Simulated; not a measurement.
# Current across vacuum gaps: Mg(0001) / 3.5 Å vacuum / Mg(0001) and others, part 2 of 2

The current across several gaps between the same faces, first Mg(0001) / 3.5 Å vacuum / Mg(0001).

unnamed code; plane-wave DFT, r2SCAN, PAW files; density and current solved under bias between two reservoirs (Landauer), atoms on ideal sites.

So far, voltage drop at 0.25 V (V): step 2 (the sweep at 3.5 Å) 0.0879.

### Step 3. The sweep at 4.5 Å, gap 4.5 A, plane to plane

The gap changes to 4.5 Å.

The cell differs from the one that the last finished run ended in (c 64.393 → 65.393 Å).

Input file input.yaml:

```yaml
crystal:
  lattice:
    - [3.20927, 0.0, 0.0]
    - [-1.604635, 2.7793093476, 0.0]
    - [0.0, 0.0, 65.39297]
  atoms:
    - { symbol: Mg, position: [0.3333333333, 0.6666666667, 0.1070451457] }
    - { symbol: Mg, position: [0.6666666667, 0.3333333333, 0.1468837552] }
    - { symbol: Mg, position: [0.3333333333, 0.6666666667, 0.1867223648] }
    - { symbol: Mg, position: [0.6666666667, 0.3333333333, 0.2265609744] }
    - { symbol: Mg, position: [0.3333333333, 0.6666666667, 0.2663995839] }
    - { symbol: Mg, position: [0.6666666667, 0.3333333333, 0.3062381935] }
    - { symbol: Mg, position: [0.3333333333, 0.6666666667, 0.3460768031] }
    - { symbol: Mg, position: [0.6666666667, 0.3333333333, 0.3859154126] }
    - { symbol: Mg, position: [0.3333333333, 0.6666666667, 0.4257540222] }
    - { symbol: Mg, position: [0.6666666667, 0.3333333333, 0.4655926317] }
    - { symbol: Mg, position: [0.6666666667, 0.3333333333, 0.5344073683] }
    - { symbol: Mg, position: [0.3333333333, 0.6666666667, 0.5742459778] }
    - { symbol: Mg, position: [0.6666666667, 0.3333333333, 0.6140845874] }
    - { symbol: Mg, position: [0.3333333333, 0.6666666667, 0.6539231969] }
    - { symbol: Mg, position: [0.6666666667, 0.3333333333, 0.6937618065] }
    - { symbol: Mg, position: [0.3333333333, 0.6666666667, 0.7336004161] }
    - { symbol: Mg, position: [0.6666666667, 0.3333333333, 0.7734390256] }
    - { symbol: Mg, position: [0.3333333333, 0.6666666667, 0.8132776352] }
    - { symbol: Mg, position: [0.6666666667, 0.3333333333, 0.8531162448] }
    - { symbol: Mg, position: [0.3333333333, 0.6666666667, 0.8929548543] }
kpoints:
  mp_grid: { grid: [7, 7, 1] }
hamiltonian:
  xc: r2scan
scf:
  occupations: { method: fermi_dirac, width: 0.1 }
  max_iter: 80
output:
  current_voltage:
    leads: [[4, 6], [14, 16]]
    bias: [0.25, 0.5, 1.0]
    kmesh: [16, 16]
    de: 0.036
    electrode_ends: [9, 10]
  write_potential: true
  write_density: true
  volumetric_format: npy
```

The run is started by

```
$ dft run input.yaml --threads 8 --pin off --max-ram 14336MiB --backend cpu --events-out ev --progress --plain --runs-dir out
```

Numbers of over 12 decimals in the logs are rounded to 6 here.

What it wrote:

```text
[...]
Crystal: 20 atoms, lattice volume = 583.276 Å³
Basis set: ecut = 500 eV, 14729 PW (Γ), exchange–correlation on 96×96×1920 points (64 copies of the dense FFT grid, shifted against one another)
Bands: 120, of which v1, the nominal top of the filled ones, is band 100 counted from 1 (99 counted from 0)
Symmetry: 12 space group operations
[...]
k-points: 8 of 49 (time reversal used)
[...]
k-point 7: bands = [... 96 lower, 4.0702, 4.0711, 4.0982, 4.1385, 4.1502, 4.1780, 4.2254, 4.2308, ... 16 higher]
--- Current–voltage curve ---
[...]
electrodes : end at 30.45 and 34.95 Å
  density    : 161 bands, filled at a thermal energy of 1.000e-1 eV; current at 300 K
[...]
+0.25     3.2242e-6           3.1615e-6            3.2243e-6      8.3820e-10     +0.203           4.75e-3           37.5   7
[...]
At 0 V the conductance is 1.5109e-5 S, 1.6939e14 S/m².
[key lines of the parts left out:]
SCF converged after 7 iterations
Free energy (F): -38527.014826 eV
Fermi energy:    3.790685 eV
```

It took 5.1 min on 8 threads of Arm Neoverse V1, shared host; peak memory 5.4 GiB; 34 min of CPU time.

This step gave:

- free energy: -38527.0148 eV
- energy at zero smearing: -38526.8754 eV
- Fermi energy: 3.791 eV
- conductance at 0 V: 1.69e14 S/m²
- conductance at 0 V per cell: 0.1950 G₀
- current at 0.25 V: 3.22e-6 A
- voltage drop at 0.25 V: 0.2034 V
- current at 0.5 V: 5.41e-6 A
- voltage drop at 0.5 V: 0.4131 V
- current at 1 V: 9.76e-6 A
- voltage drop at 1 V: 0.8340 V
- I/V at the lowest positive bias, per cell: 0.1665 G₀

Cell area 8.920 Å². The current through one cell, I by bias:

```
bias (V)  current through one cell, I (μA)
   0.000                                 0
   0.250                              3.22
   0.500                              5.41
   1.000                              9.76
```

I/V at 0.25 V is 0.1665 G0 per cell, against 0.5521 at 3.5 Å.

### Step 4. Gap of 5.5 Å, plane to plane

The gap changes to 5.5 Å.

The cell differs from the one that the last finished run ended in (c 65.393 → 66.393 Å).

Input file input.yaml:

```yaml
crystal:
  lattice:
    - [3.20927, 0.0, 0.0]
    - [-1.604635, 2.7793093476, 0.0]
    - [0.0, 0.0, 66.39297]
  atoms:
    - { symbol: Mg, position: [0.3333333333, 0.6666666667, 0.1054328493] }
    - { symbol: Mg, position: [0.6666666667, 0.3333333333, 0.1446714163] }
    - { symbol: Mg, position: [0.3333333333, 0.6666666667, 0.1839099832] }
    - { symbol: Mg, position: [0.6666666667, 0.3333333333, 0.2231485502] }
    - { symbol: Mg, position: [0.3333333333, 0.6666666667, 0.2623871172] }
    - { symbol: Mg, position: [0.6666666667, 0.3333333333, 0.3016256842] }
    - { symbol: Mg, position: [0.3333333333, 0.6666666667, 0.3408642511] }
    - { symbol: Mg, position: [0.6666666667, 0.3333333333, 0.3801028181] }
    - { symbol: Mg, position: [0.3333333333, 0.6666666667, 0.4193413851] }
    - { symbol: Mg, position: [0.6666666667, 0.3333333333, 0.4585799521] }
    - { symbol: Mg, position: [0.6666666667, 0.3333333333, 0.5414200479] }
    - { symbol: Mg, position: [0.3333333333, 0.6666666667, 0.5806586149] }
    - { symbol: Mg, position: [0.6666666667, 0.3333333333, 0.6198971819] }
    - { symbol: Mg, position: [0.3333333333, 0.6666666667, 0.6591357489] }
    - { symbol: Mg, position: [0.6666666667, 0.3333333333, 0.6983743158] }
    - { symbol: Mg, position: [0.3333333333, 0.6666666667, 0.7376128828] }
    - { symbol: Mg, position: [0.6666666667, 0.3333333333, 0.7768514498] }
    - { symbol: Mg, position: [0.3333333333, 0.6666666667, 0.8160900168] }
    - { symbol: Mg, position: [0.6666666667, 0.3333333333, 0.8553285837] }
    - { symbol: Mg, position: [0.3333333333, 0.6666666667, 0.8945671507] }
kpoints:
  mp_grid: { grid: [7, 7, 1] }
hamiltonian:
  xc: r2scan
scf:
  occupations: { method: fermi_dirac, width: 0.1 }
  max_iter: 80
output:
  current_voltage:
    leads: [[4, 6], [14, 16]]
    bias: [0.25, 0.5, 1.0]
    kmesh: [16, 16]
    de: 0.036
    electrode_ends: [9, 10]
  write_potential: true
  write_density: true
  volumetric_format: npy
```

What it wrote:

```text
[...]
Crystal: 20 atoms, lattice volume = 592.196 Å³
Basis set: ecut = 500 eV, 14973 PW (Γ), exchange–correlation on 96×96×1944 points (64 copies of the dense FFT grid, shifted against one another)
Bands: 120, of which v1, the nominal top of the filled ones, is band 100 counted from 1 (99 counted from 0)
Symmetry: 12 space group operations
[...]
k-points: 8 of 49 (time reversal used)
[...]
--- Current–voltage curve ---
[...]
electrodes : end at 30.45 and 35.95 Å
  density    : 162 bands, filled at a thermal energy of 1.000e-1 eV; current at 300 K
[...]
+0.5     1.2091e-6           1.1268e-6            1.2091e-6      1.1980e-10     +0.479           9.71e-3           35.3   8
        +1     2.3704e-6           2.2740e-6            2.3703e-6      9.5300e-10     +0.959           1.95e-2           44.3   8
  At 0 V the conductance is 3.1833e-6 S, 3.5689e13 S/m².
[key lines of the parts left out:]
SCF converged after 7 iterations
Free energy (F): -38526.940162 eV
Fermi energy:    3.678043 eV
```

The job ended after 5.1 min (8 threads; peak memory 5.5 GiB).

Numbers from this step:

```yaml
free_energy: -38526.9402 eV
energy_at_zero_smearing: -38526.7991 eV
fermi_energy: 3.678 eV
conductance_at_0_v: 3.57e13 S/m²
conductance_at_0_v_per_cell: 0.04108 G₀
current_at_0p25_v: 7.04e-7 A
voltage_drop_at_0p25_v: 0.2390 V
current_at_0p5_v: 1.21e-6 A
voltage_drop_at_0p5_v: 0.4792 V
current_at_1_v: 2.37e-6 A
voltage_drop_at_1_v: 0.9587 V
i_v_at_the_lowest_positive_bias_per_cell: 0.03634 G₀
```

Cell area 8.920 Å². Table of current through one cell, I by bias:

```
bias (V)  current through one cell, I (μA)
   0.000                                 0
   0.250                             0.704
   0.500                              1.21
   1.000                              2.37
```

I/V at 0.25 V is 0.03634 G0 per cell, against 0.1665 at 4.5 Å.

### Step 5. Gap of 6.5 Å, plane to plane

The gap changes to 6.5 Å.

The cell differs from the one that the last finished run ended in (c 66.393 → 67.393 Å).

Input file input.yaml:

```yaml
crystal:
  lattice:
    - [3.20927, 0.0, 0.0]
    - [-1.604635, 2.7793093476, 0.0]
    - [0.0, 0.0, 67.39297]
  atoms:
    - { symbol: Mg, position: [0.3333333333, 0.6666666667, 0.1038684005] }
    - { symbol: Mg, position: [0.6666666667, 0.3333333333, 0.1425247322] }
    - { symbol: Mg, position: [0.3333333333, 0.6666666667, 0.1811810638] }
    - { symbol: Mg, position: [0.6666666667, 0.3333333333, 0.2198373955] }
    - { symbol: Mg, position: [0.3333333333, 0.6666666667, 0.2584937272] }
    - { symbol: Mg, position: [0.6666666667, 0.3333333333, 0.2971500588] }
    - { symbol: Mg, position: [0.3333333333, 0.6666666667, 0.3358063905] }
    - { symbol: Mg, position: [0.6666666667, 0.3333333333, 0.3744627222] }
    - { symbol: Mg, position: [0.3333333333, 0.6666666667, 0.4131190538] }
    - { symbol: Mg, position: [0.6666666667, 0.3333333333, 0.4517753855] }
    - { symbol: Mg, position: [0.6666666667, 0.3333333333, 0.5482246145] }
    - { symbol: Mg, position: [0.3333333333, 0.6666666667, 0.5868809462] }
    - { symbol: Mg, position: [0.6666666667, 0.3333333333, 0.6255372778] }
    - { symbol: Mg, position: [0.3333333333, 0.6666666667, 0.6641936095] }
    - { symbol: Mg, position: [0.6666666667, 0.3333333333, 0.7028499412] }
    - { symbol: Mg, position: [0.3333333333, 0.6666666667, 0.7415062728] }
    - { symbol: Mg, position: [0.6666666667, 0.3333333333, 0.7801626045] }
    - { symbol: Mg, position: [0.3333333333, 0.6666666667, 0.8188189362] }
    - { symbol: Mg, position: [0.6666666667, 0.3333333333, 0.8574752678] }
    - { symbol: Mg, position: [0.3333333333, 0.6666666667, 0.8961315995] }
kpoints:
  mp_grid: { grid: [7, 7, 1] }
hamiltonian:
  xc: r2scan
scf:
  occupations: { method: fermi_dirac, width: 0.1 }
  max_iter: 80
output:
  current_voltage:
    leads: [[4, 6], [14, 16]]
    bias: [0.25, 0.5, 1.0]
    kmesh: [16, 16]
    de: 0.036
    electrode_ends: [9, 10]
  write_potential: true
  write_density: true
  volumetric_format: npy
```

What it wrote:

```text
[...]
Crystal: 20 atoms, lattice volume = 601.115 Å³
Basis set: ecut = 500 eV, 15179 PW (Γ), exchange–correlation on 96×96×2000 points (64 copies of the dense FFT grid, shifted against one another)
Bands: 120, of which v1, the nominal top of the filled ones, is band 100 counted from 1 (99 counted from 0)
Symmetry: 12 space group operations
[...]
k-points: 8 of 49 (time reversal used)
[...]
k-point 2: bands = [... 96 lower, 1.9439, 1.9595, 2.9145, 2.9534, 3.5277, 3.5783, 4.7262, 4.7880, ... 16 higher]
  k-point 7: bands = [... 96 lower, 3.8492, 3.8493, 3.9041, 3.9072, 3.9355, 3.9381, 4.0070, 4.0073, ... 16 higher]
--- Current–voltage curve ---
[...]
electrodes : end at 30.45 and 36.95 Å
  density    : 163 bands, filled at a thermal energy of 1.000e-1 eV; current at 300 K
[...]
At 0 V the conductance is 5.8383e-7 S, 6.5455e12 S/m².
[key lines of the parts left out:]
SCF converged after 7 iterations
Free energy (F): -38526.912845 eV
Fermi energy:    3.569402 eV
```

Wall time 5.3 min (8 threads); peak memory 5.6 GiB.

Numbers from this step:

- free energy: -38526.9128 eV
- energy at zero smearing: -38526.7709 eV
- Fermi energy: 3.569 eV
- conductance at 0 V: 6.55e12 S/m²
- conductance at 0 V per cell: 0.007535 G₀
- current at 0.25 V: 1.34e-7 A
- voltage drop at 0.25 V: 0.2471 V
- current at 0.5 V: 2.42e-7 A
- voltage drop at 0.5 V: 0.4944 V
- current at 1 V: 4.81e-7 A
- voltage drop at 1 V: 0.9888 V
- I/V at the lowest positive bias, per cell: 0.006937 G₀

Cell area 8.920 Å². Table of current through one cell, I by bias:

```
bias (V)  current through one cell, I (nA)
   0.000                                 0
   0.250                               134
   0.500                               242
   1.000                               481
```

I/V at 0.25 V is 0.006937 G0 per cell, against 0.03634 at 5.5 Å.

By hand for the two widest gaps: β = ln(0.0363/0.00694) / (6.5 − 5.5) Å = 1.66 Å⁻¹, and ħ²β²/8m = 0.9525 eV Å² × β² = 2.61 eV.

### Step 6. The ladder

Times are for 8 threads of Arm Neoverse V1, shared host. Results by setting:

```
no.  gap (A, plane to plane)  I/V at the lowest positive bias, per cell (G₀)  current at 0.25 V (A)  current at 0.5 V (A)     time  memory (GiB)
  1                      3.5                                          0.5521                1.07e-5               1.99e-5    5 min           5.6
  2                      4.5                                          0.1665                3.22e-6               5.41e-6  5.1 min           5.4
  3                      5.5                                         0.03634                7.04e-7               1.21e-6  5.1 min           5.5
  4                      6.5                                        0.006937                1.34e-7               2.42e-7  5.3 min           5.6
```

The runs together. Table of transmission per spin at 0 V, zone mean by energy, zero at the Fermi level:

```
energy (eV)    3.5    4.5     5.5      6.5
     -0.288  0.522  0.155  0.0297  0.00489
     -0.252  0.555  0.164  0.0315  0.00524
     -0.216  0.568  0.171  0.0331  0.00558
     -0.180  0.597  0.178  0.0347  0.00591
     -0.144  0.608  0.183  0.0360  0.00621
     -0.108  0.579  0.180  0.0369  0.00648
     -0.072  0.580  0.187  0.0385  0.00685
     -0.036  0.589  0.193  0.0402  0.00723
      0.000  0.596  0.198  0.0416  0.00758
      0.036  0.612  0.200  0.0423  0.00785
      0.072  0.603  0.191  0.0421  0.00808
      0.108  0.588  0.188  0.0427  0.00835
      0.144  0.582  0.191  0.0429  0.00860
      0.180  0.594  0.205  0.0469  0.00920
      0.216  0.604  0.209  0.0669   0.0120
      0.252  0.668  0.239  0.0524   0.0104
      0.288  0.683  0.232  0.0530   0.0109
```

### Step 7. Results

```json
{"I/V at 0.25 V, gap 3.5 Å": "0.5521 G0 per cell", "I/V at 0.25 V, gap 4.5 Å": "0.1665 G0 per cell", "I/V at 0.25 V, gap 5.5 Å": "0.03634 G0 per cell", "I/V at 0.25 V, gap 6.5 Å": "0.006937 G0 per cell", "decay constant β over all gaps": "1.47 Å⁻¹", "decay constant β between the two widest gaps": "1.66 Å⁻¹", "apparent barrier ħ²β²/8m from the widest gaps": "2.61 eV"}
```

Between the two widest gaps the current (at 0.25 V) falls by a factor of 5.2 per ångström (β = 1.7 Å⁻¹), an apparent barrier of 2.6 eV. The gaps are counted from plane to plane of nuclei. Over all gaps β is 1.5 Å⁻¹, lower, since the current saturates towards contact (0.55 G0 per cell at 3.5 Å). An apparent barrier under the work function is expected while the two surface potentials overlap. At 1 V the share of the bias that falls between the cuts in the two leads rises from 41 % at 3.5 Å to 98.9 % at 6.5 Å. On every other k-point the current at 4.5 Å differs by up to 7.4 % (at 0.5 V), a sign, though no proof, that the mesh serves.

[Logs are printed without paths, hosts, clocks, repeated set-up lines and the standing remarks that a program may print on its own settings, such as how far it seeks lower states.]

[Hosts, paths, dates, database ids (printed as entryN), source tags and the programs' standing remarks are cut or masked in the printed files.]
